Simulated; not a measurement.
# The potential step between two gates: 2H-WSSe bilayer, 2H (AA')

Two oppositely charged gates put a neutral stack in a displacement field D. The voltage between them is D/ε₀ times an electrical distance, shorter than the real one because the stack screens.

**Method.** Plane waves with PAW datasets (the program's set soft_2), PBE-D3(BJ); isolated slab, charged sheets 5 Å from the outer atoms behind model barriers, atoms held. Voltages count from the uncharged case.

```tsv
run	D/ε₀ (V/nm)	step in an electron's potential, upper less lower gate (eV)
run 1	−3.619	−3.187
run 2	−1.810	−1.593
run 3	0.000	0.000
run 4	1.810	1.590
run 5	3.619	3.177
run 6	5.428	?
```

Q: Estimate the withheld value from the rows shown.

A least-squares line through the 5 rows shown has slope 0.8793 and intercept −0.0026; no row lies more than 0.003 eV off it. The size of the slope, 0.879 nm, is the electrical distance; the sheets are 1.950 nm apart, and screening reaches beyond the outer atoms. At 5.428 it gives 0.8793 × 5.428 + (−0.0026) = 4.770 eV, beyond the rows fitted. Rounding and scatter of the rows alone allow about ±0.004 eV there.

The run itself gives 4.759 eV: a miss of −0.011 eV, or 0.2 % of the value. Screening stays linear to within 1 % over this range.

Caveats: The gates are model sheets, not atoms. Spin-orbit coupling is left out, which changes the bands of elements this heavy.

Measured cost of this study's runs, whether or not they are used above (PBE-D3(BJ), WSeS, 6 atoms, cutoff 420 eV), all on 4 threads of Arm Neoverse V1, shared host:

| run | k-mesh | runs | wall time |
| --- | --- | --- | --- |
| cell relaxation | 12×12×1 | 1 | 97 s |
| SCF, bands and DOS | 24×24×1 | 3 | 72 to 80 s each |
| SCF and bands | 24×24×1 | 3 | 77 s each |

[Logs are printed without paths, hosts, clocks, repeated set-up lines and the standing remarks that a program may print on its own settings, such as how far it seeks lower states.]
